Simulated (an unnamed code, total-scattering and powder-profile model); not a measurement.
# Reading a pair distribution function

The sample is crystalline BaCu3N. G(r) = 4πr[ρ(r) − ρ₀] is calculated in real space: each pair gives a Gaussian of variance (Ui + Uj)(1 − δ₂/r² + Qbroad²r²) and weight bi bj/⟨b⟩², damped by exp(−(Qdamp r)²/2) and cut at Qmax. Settings: X-ray weights (bi = Z), Uiso Ba 0.0031, Cu 0.0033, N 0.006 Å², Qmax 27 Å⁻¹, Qdamp 0.08 Å⁻¹, Qbroad 0.02 Å⁻¹, δ₂ 1 Å², r up to 10.0 Å.

| r (Å) | G (Å⁻²) |
| --- | --- |
| 0.90 | -0.66 |
| 1.00 | -0.84 |
| 1.20 | -0.97 |
| 1.30 | -1.01 |
| 1.40 | -1.07 |
| 1.60 | -1.17 |
| 1.70 | -1.42 |
| 1.80 | -1.32 |
| 2.00 | -1.29 |
| 2.10 | -0.64 |
| 2.20 | -0.81 |
| 2.40 | -2.04 |
| 2.50 | -1.69 |
| 2.60 | -2.26 |
| 2.70 | -1.84 |
| 2.90 | 1.73 |
| 3.00 | 16.22 |
| 3.10 | 14.51 |
| 3.30 | -2.34 |
| 3.40 | -2.53 |
| 3.50 | -2.75 |
| 3.70 | -1.63 |
| 3.80 | -1.38 |
| 3.90 | -3.01 |
| 4.10 | -3.04 |
| 4.20 | 0.63 |
| 4.30 | 5.15 |
| 4.50 | -2.92 |
| 4.60 | -3.34 |
| 4.70 | -2.45 |
| 4.90 | -2.42 |
| 5.00 | -3.24 |
| 5.10 | -1.62 |
| 5.30 | 17.22 |
| 5.40 | 2.58 |
| 5.50 | -3.99 |
| 5.60 | -3.54 |
| 5.80 | -3.60 |
| 5.90 | -3.91 |
| 6.00 | 2.42 |
| 6.20 | -0.12 |
| 6.30 | -3.68 |
| 6.40 | -3.24 |
| 6.60 | -3.70 |
| 6.70 | 3.00 |
| 6.80 | 11.48 |
| 7.00 | -3.46 |
| 7.10 | -2.54 |
| 7.20 | -3.32 |
| 7.40 | -0.49 |
| 7.50 | 0.06 |
| 7.60 | -3.83 |
| 7.80 | -4.07 |
| 7.90 | -0.17 |
| 8.00 | 16.36 |
| 8.20 | -0.40 |
| 8.30 | -5.14 |
| 8.40 | -4.91 |
| 8.50 | -4.21 |
| 8.70 | -3.67 |
| 8.80 | -3.68 |
| 8.90 | -3.92 |
| 9.10 | 9.77 |
| 9.20 | 5.79 |
| 9.30 | -2.64 |
| 9.50 | -0.95 |
| 9.60 | 5.26 |
| 9.70 | 2.34 |
| 9.90 | -3.93 |
| 10.00 | -0.15 |

Q: Which pairs make the first peaks, at what distances and how many?

| maximum (Å) | G (Å⁻²) | heaviest pairs near it |
| --- | --- | --- |
| 3.04 | 18.8 | Ba–Cu 3.043 Å, 12 per Ba on average; Cu–Cu 3.043 Å, 8 per Cu on average |
| 3.76 | -1.2 | Ba–N 3.727 Å, 8 per Ba on average |
| 4.30 | 5.2 | Ba–Ba 4.304 Å, 6 per Ba on average; Cu–Cu 4.304 Å, 6 per Cu on average |

Weights bi bj/⟨b⟩² an atom pair: Ba–Ba 3.48, Ba–Cu 1.80, Ba–N 0.44, Cu–Cu 0.93, Cu–N 0.23, N–N 0.05.

Further pairs under 3.3 Å, not among the heaviest above: Cu–N 2.152 Å, 2 per Cu.

Below the shortest distance G follows −4πρ₀r with ρ₀ = 0.0627 Å⁻³, a slope of -0.788 Å⁻³. The cut at Qmax adds ripples of period 2π/Qmax = 0.23 Å.

The structure:

Space group Pm-3m (no. 221), a = 4.3036 Å.

| site | atom | x | y | z |
| --- | --- | --- | --- | --- |
| 1a | Ba | 0 | 0 | 0 |
| 3c | Cu | 1/2 | 0 | 1/2 |
| 1b | N | 1/2 | 1/2 | 1/2 |

A made-up structure: cell and coordinates come from a PBEsol relaxation of a made-up starting structure.

The run (unnamed code, cell relaxation, PBEsol, spin-polarised, BaCu3N, 5 atoms, k-mesh 6×6×6, cutoff 420 eV) took 18 s on 4 threads of Intel Xeon Platinum 8488C (Sapphire Rapids), shared host.

[A formula made up here can match a known compound.]
